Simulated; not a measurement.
Records of electronic-structure calculations.

**Cr2NO2 MXene monolayer in a perpendicular field**

The cell holds 5 atoms: 2 O, 2 Cr and 1 N. Cell: a = 2.923 Å, b = 2.923 Å, c = 22.270 Å, α = 90.0°, β = 90.0°, γ = 120.0°. Vacuum lies along c.

```
method                                     : plane-wave DFT, PBE-D3(BJ), built-in PAW (and 1 further level or step)
program                                    : unnamed code
settings of one run                        : cutoff 420 eV, 18×18×1 k-mesh, smearing width 0.02585 eV, collinear spin, 1 layers, stack Cr2NO2 MXene monolayer, starting moments -0.01 2.03 -0.02 2.03 -0.01 μB
cost                                       : 4 runs, 2.9 min in all on 2 threads of Intel Xeon 6975P-C (Granite Rapids), shared host (the runs of this entry)
notes                                      : In doubt: warnings of the run leave room for a lower electronic state (in some of the runs), so energies may not be the lowest and differences between runs may mislead. The run is spin-polarised, with a total moment of 5.00 μB a cell (absolute 5.20). The program’s warnings: xc potential rough in thin density. The program flags that a lower electronic or magnetic state may exist in some of these runs, so differences between them are in doubt. The MXene’s terminations sit over the metal atoms of its far layer; the site over carbon or nitrogen, which some compounds prefer, was not run.
gap without field                          : none
work function, upper face                  : 6.12 eV
equivalent conductor thickness, atoms held : 5.42 Å
```

The induced dipole equals that of a perfect conductor 5.42 Å thick, while the outer atoms lie 4.27 Å apart. There is no gap over 0.03 eV, with or without the field. For an open d or f shell that can be the fault of a semilocal functional without a Hubbard term.

[Logs are printed without paths, hosts, clocks, repeated set-up lines and the standing remarks that a program may print on its own settings, such as how far it seeks lower states.]

[Hosts, paths, dates, database ids (printed as entryN), source tags and the programs' standing remarks are cut or masked in the printed files.]

[Maps of the electrostatic potential energy from the program leave out the sawtooth potential of an applied field or a dipole correction, so their vacuum need not be flat; planar profiles and work functions include it.]
